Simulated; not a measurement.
# PbS (model cell, started as NiAs type): phonon inputs changed, part 2 of 2

Wanted: the effect of changed and faulty phonon settings on PbS (model cell, started as NiAs type).

DFT PBEsol, scalar-relativistic, plane waves, PAW.

So far, highest optical mode at the zone centre (no LO-TO term) (cm⁻¹): step 2 (linear response at the zone centre) 238; step 3 (phonons on a q mesh) 238.

The structure was built from a prototype and need not be the compound's stable phase.

### Step 5. Test: Fermi-Dirac smearing 0.25 eV

The change under test: Fermi-Dirac smearing 0.25 eV. Smearing changes how the states near the Fermi level or the gap screen a displacement.

Contents of input.yaml:

```yaml
crystal:
  lattice:
    - [4.0683400408, 0.0, 0.0]
    - [-2.0341700204, 3.5232858266, 0.0]
    - [0.0, 0.0, 7.2689196984]
  atoms:
    - { symbol: Pb, position: [0.0, 0.0, 0.0] }
    - { symbol: Pb, position: [0.0, 0.0, 0.5] }
    - { symbol: S, position: [0.3333333333, 0.6666666667, 0.25] }
    - { symbol: S, position: [0.6666666667, 0.3333333333, 0.75] }
kpoints:
  mp_grid: { grid: [12, 12, 6] }
hamiltonian:
  xc: pbesol
scf:
  occupations: { method: fermi_dirac, width: 0.25 }
output:
  eigenvalues: true
phonons:
  method: dfpt
  qmesh: [2, 2, 1]
  temperatures: { t_max: 1000, t_step: 50 }
  qpath:
    path:
      - [[0.0, 0.0, 0.0], [0.5, 0.0, 0.0], [0.33333333, 0.33333333, 0.0], [0.0, 0.0, 0.0], [0.0, 0.0, 0.5], [0.5, 0.0, 0.5], [0.33333333, 0.33333333, 0.5], [0.0, 0.0, 0.5]]
      - [[0.5, 0.0, 0.5], [0.5, 0.0, 0.0]]
      - [[0.33333333, 0.33333333, 0.5], [0.33333333, 0.33333333, 0.0]]
    npoints: 10
```

Launch:

```
dft run input.yaml --threads 4 --pin off --max-ram 7168MiB --backend cpu --events-out ev --progress --plain --runs-dir out
```

Numbers of over 12 decimals in the logs are rounded to 6 here.

The log of the run:

```text
band count auto-derived: 26 (N_el = 40.0; filled up to band 20; 24 by the electrons, moments and atoms)
[...]
Crystal: 4 atoms, lattice volume = 104.192 Å³
Basis set: ecut = 420 eV, 2005 PW (Γ), exchange–correlation on 60×60×100 points (8 copies of the dense FFT grid, shifted against one another)
Bands: 26, of which v1, the nominal top of the filled ones, is band 20 counted from 1 (19 counted from 0)
Symmetry: 24 space group operations
k-points: 76 of 864
[...]
SCF iter   1: F=—  HF=-25281.643017 eV  |F-HF|=—  |Δ(HF+E_count)|=         —  Δρ=4.89e-3  dr2=4.89e-2  ethr=1.77e-3  ⟨swp⟩=6.8  Hψ=9188  notcnv=0
[...]
SCF iter  10: F=-25281.626874 eV  HF=-25281.626874 eV  |F-HF|=0.00e0  |Δ(HF+E_count)|=  2.18e-11  Δρ=2.87e-8  dr2=1.61e-12  ethr=1.00e-12  ⟨swp⟩=6.4  Hψ=9006  notcnv=0
the search or the solves at the SCF's close seem to have found levels that the self-consistency loop had missed (the run counts 1). By its estimate they hold 3.22e-11 electrons. The energies and the density leave them out; if the run goes on with those levels, later outputs use occupations computed again with them
SCF 1 converged in 10 iterations: F = -25281.626874 eV  dr2 = 1.61e-12
[...]
SCF converged after 10 iterations
Free energy (F): -25281.626874 eV
[...]
Internal energy: -25281.520750 eV  (E = F + TS)
E sigma→0 (E₀):  -25281.573812 eV
Entropy (-TS):   -0.106123 eV (-26.531 meV/atom)
Fermi energy:    8.569784 eV
[...]
--- Band table (eV; the first three rows and the last of 76) ---
  k-point 0: bands = [... 16 lower, 6.3297, 6.7889, 6.7889, 8.5929, 8.8511, 11.6714, 11.6714, 12.1530, ... 2 higher]
  k-point 1: bands = [... 16 lower, 6.3613, 6.7595, 6.7595, 8.0740, 9.4228, 11.6705, 11.6705, 12.0691, ... 2 higher]
  k-point 2: bands = [... 16 lower, 6.4472, 6.6776, 6.6776, 7.4750, 10.1817, 11.6864, 11.6864, 11.8983, ... 2 higher]
  k-point 75: bands = [... 16 lower, 6.2118, 6.2118, 6.3019, 6.3019, 8.8980, 8.8980, 12.1716, 12.1716, ... 2 higher]
[...]
ASR residual: 7.133e-5 → 0.000e0 eV/Å²; symmetrization residual: 1.787e-6 eV/Å²
  ASR residual per site (eV/Å²): 1.74e-6 1.74e-6 7.13e-5 7.13e-5
[...]
--- Phonons (arbitrary-q DFPT): 2 irreducible q on the 2×2×1 mesh ---
[...]
interpolated dispersion: 93 rows × 12 modes
[...]
```

It took 70 s on 4 threads of Intel Xeon 6975P-C (Granite Rapids), shared host; peak memory 1.9 GiB.

This step gave:

```yaml
sum_rule_residual_before_enforcement: 7.13e-5 eV/Å²
highest_optical_mode_at_the_zone_centre_no_lo_to_term: 232.4 cm⁻¹
lowest_optical_zone_centre_mode: 3.7 cm⁻¹
lowest_mode_on_the_q_mesh_acoustic_modes_at_gamma_apart: -41.84 cm⁻¹
highest_frequency_at_a_solved_wavevector_no_lo_to_term_at_gamma: 232.4 cm⁻¹
```

Frequencies (cm⁻¹) solved at each irreducible wavevector; negative means imaginary. Frequencies by wavevector, by row:

```csv
q in reciprocal lattice units,star,mode 1,mode 2,mode 3,mode 4,mode 10,mode 11,mode 12
0 0 0,1,0,0,0,3.7,177.4,177.4,232.4
0 -0.5 0,3,-41.8,24.8,36,47.9,181.2,201.6,212.3
```

Patterns of degenerate modes are one choice out of their space. The modes at Γ (shares of kinetic energy by element, %):

```csv
mode,frequency (cm⁻¹),symmetry,Pb %,S %
1,0.0,acoustic,87,13
2,0.0,acoustic,87,13
3,0.0,acoustic,87,13
4,3.7,A2u,13,87
5,34.4,E2u,100,0
6,34.4,E2u,100,0
7,109.8,E1u,13,87
8,109.8,E1u,13,87
9,117.7,B2u,100,0
10,177.4,E2g,0,100
11,177.4,E2g,0,100
12,232.4,B1g,0,100
```

Displacements in mode 5 (34.4 cm⁻¹), the largest set to 1:
```
Pb1 -1.00  0.07  0.00
Pb2  1.00 -0.07  0.00
S3   0.00  0.00  0.00
S4   0.00  0.00  0.00
```

Displacements in mode 12 (232.4 cm⁻¹), the largest set to 1:
```
Pb1  0.00  0.00  0.00
Pb2  0.00  0.00  0.00
S3   0.00  0.00  1.00
S4   0.00  0.00 -1.00
```

With Fermi-Dirac smearing 0.25 eV the modes on the same q mesh, paired by rank, move by up to 34.2 cm⁻¹.

Between step 3 and this run (occupations Fermi-Dirac and smearing width 0.25 eV) the value for the highest optical mode at the zone centre (no LO-TO term) moves from 238 cm⁻¹ to 232 cm⁻¹ (-2 %).

### Step 6. Test: Fermi-Dirac smearing 0.025 eV

The change under test: Fermi-Dirac smearing 0.025 eV. Smearing changes how the states near the Fermi level or the gap screen a displacement.

Changes to input.yaml since step 5:

```diff
@@ -15,3 +15,3 @@
 scf:
-  occupations: { method: fermi_dirac, width: 0.25 }
+  occupations: { method: fermi_dirac, width: 0.025 }
 output:
```

The log of the run:

```text
[...]
Crystal: 4 atoms, lattice volume = 104.192 Å³
Basis set: ecut = 420 eV, 2005 PW (Γ), exchange–correlation on 60×60×100 points (8 copies of the dense FFT grid, shifted against one another)
Bands: 24, of which v1, the nominal top of the filled ones, is band 20 counted from 1 (19 counted from 0)
Symmetry: 24 space group operations
k-points: 76 of 864
[...]
SCF iter   1: F=—  HF=-25281.606102 eV  |F-HF|=—  |Δ(HF+E_count)|=         —  Δρ=4.26e-3  dr2=3.54e-2  ethr=1.77e-3  ⟨swp⟩=6.7  Hψ=9034  notcnv=0
[...]
SCF iter  10: F=-25281.594109 eV  HF=-25281.594109 eV  |F-HF|=3.64e-12  |Δ(HF+E_count)|=    0.00e0  Δρ=1.80e-8  dr2=4.03e-13  ethr=1.00e-12  ⟨swp⟩=5.4  Hψ=7614  notcnv=0
SCF 1 converged in 10 iterations: F = -25281.594109 eV  dr2 = 4.03e-13
[...]
SCF converged after 10 iterations
Free energy (F): -25281.594109 eV
[...]
Internal energy: -25281.593862 eV  (E = F + TS)
E sigma→0 (E₀):  -25281.593985 eV
Entropy (-TS):   -0.000248 eV (-0.062 meV/atom)
Fermi energy:    8.576072 eV
[...]
--- Band table (eV; the first three rows and the last of 76) ---
  k-point 0: bands = [... 16 lower, 6.3468, 6.8079, 6.8079, 8.5991, 8.8641, 11.6750, 11.6750, 12.1515]
  k-point 1: bands = [... 16 lower, 6.3785, 6.7783, 6.7783, 8.0838, 9.4322, 11.6738, 11.6738, 12.0682]
  k-point 2: bands = [... 16 lower, 6.4648, 6.6961, 6.6961, 7.4860, 10.1899, 11.6890, 11.6890, 11.8985]
  k-point 75: bands = [... 16 lower, 6.2281, 6.2281, 6.3125, 6.3125, 8.8994, 8.8994, 12.1813, 12.1813]
[...]
ASR residual: 1.424e-5 → 0.000e0 eV/Å²; symmetrization residual: 3.169e-6 eV/Å²
  ASR residual per site (eV/Å²): 1.42e-5 1.42e-5 3.93e-6 3.93e-6
[...]
--- Phonons (arbitrary-q DFPT): 2 irreducible q on the 2×2×1 mesh ---
[...]
interpolated dispersion: 93 rows × 12 modes
[...]
```

It took 63 s on 4 threads; peak memory 1.7 GiB; 4 min of CPU time.

Numbers from this step:

```
sum-rule residual before enforcement                          : 1.42e-5 eV/Å²
highest optical mode at the zone centre (no LO-TO term)       : 238.2 cm⁻¹
lowest optical zone-centre mode                               : -33.97 cm⁻¹
lowest mode on the q mesh (acoustic modes at Γ apart)         : -64.96 cm⁻¹
highest frequency at a solved wavevector (no LO-TO term at Γ) : 238.2 cm⁻¹
```

Frequencies (cm⁻¹) solved at each irreducible wavevector; negative means imaginary. Frequencies by wavevector, by row:

```csv
q in reciprocal lattice units,star,mode 1,mode 2,mode 3,mode 4,mode 10,mode 11,mode 12
0 0 0,1,-34,0,0,0,179.6,179.6,238.2
0 -0.5 0,3,-65,22.2,36,47.7,181.5,205.1,216.5
```

Patterns of degenerate modes are one choice out of their space. Modes at Γ, with each element's share of the kinetic energy (negative means imaginary):

```csv
mode,frequency (cm⁻¹),symmetry,Pb %,S %
1,-34.0,A2u,13,87
2,0.0,acoustic,87,13
3,0.0,acoustic,87,13
4,0.0,acoustic,87,13
5,34.1,E2u,100,0
6,34.1,E2u,100,0
7,106.5,E1u,13,87
8,106.5,E1u,13,87
9,118.3,B2u,100,0
10,179.6,E2g,0,100
11,179.6,E2g,0,100
12,238.2,B1g,0,100
```

With Fermi-Dirac smearing 0.025 eV the modes on the same q mesh, paired by rank, move by up to 0.3 cm⁻¹.

Between step 5 and this run (smearing width 0.025 eV) the value for the highest optical mode at the zone centre (no LO-TO term) moves from 232 cm⁻¹ to 238 cm⁻¹ (+2 %).

### Step 7. Outcome

```json
{
 "highest optical mode at the zone centre (no LO-TO term), base": "238 cm⁻¹",
 "lowest optical zone-centre mode, base": "-34.2 cm⁻¹",
 "highest optical mode at the zone centre (no LO-TO term), Fermi-Dirac smearing 0.25 eV": "232 cm⁻¹",
 "lowest optical zone-centre mode, Fermi-Dirac smearing 0.25 eV": "3.7 cm⁻¹",
 "highest optical mode at the zone centre (no LO-TO term), Fermi-Dirac smearing 0.025 eV": "238 cm⁻¹",
 "lowest optical zone-centre mode, Fermi-Dirac smearing 0.025 eV": "-34.0 cm⁻¹"
}
```

**Reading.** Of the tests that ran, the largest move (34.2 cm⁻¹) comes with Fermi-Dirac smearing 0.25 eV. With one atom moved the modes at Γ move by up to 3.2 cm⁻¹, and the result is not to be trusted. With Fermi-Dirac smearing 0.25 eV the modes on the same q mesh, paired by rank, move by up to 34.2 cm⁻¹. With Fermi-Dirac smearing 0.025 eV the modes on the same q mesh, paired by rank, move by up to 0.3 cm⁻¹. The base run itself has imaginary modes: it ran to its end, but the structure is not a minimum. The q mesh is too sparse to interpolate, so only the solved wavevectors are given. With no gap, or one that is small against the smearing, the frequencies hang on the k mesh and the smearing, most of all near Kohn anomalies. A semilocal functional can close a gap that the real compound would have, so the metallic treatment may be an artefact of the level. Spin-orbit coupling is left out, which can matter for the heavy elements here. The starting cell was built on a prototype and not taken from a measurement, so the phase need not exist. These are harmonic frequencies at zero temperature: anharmonic shifts, linewidths and thermal expansion are left out.

[Logs are printed without paths, hosts, clocks, repeated set-up lines and the standing remarks that a program may print on its own settings, such as how far it seeks lower states.]

[Hosts, paths, dates, database ids (printed as entryN), source tags and the programs' standing remarks are cut or masked in the printed files.]
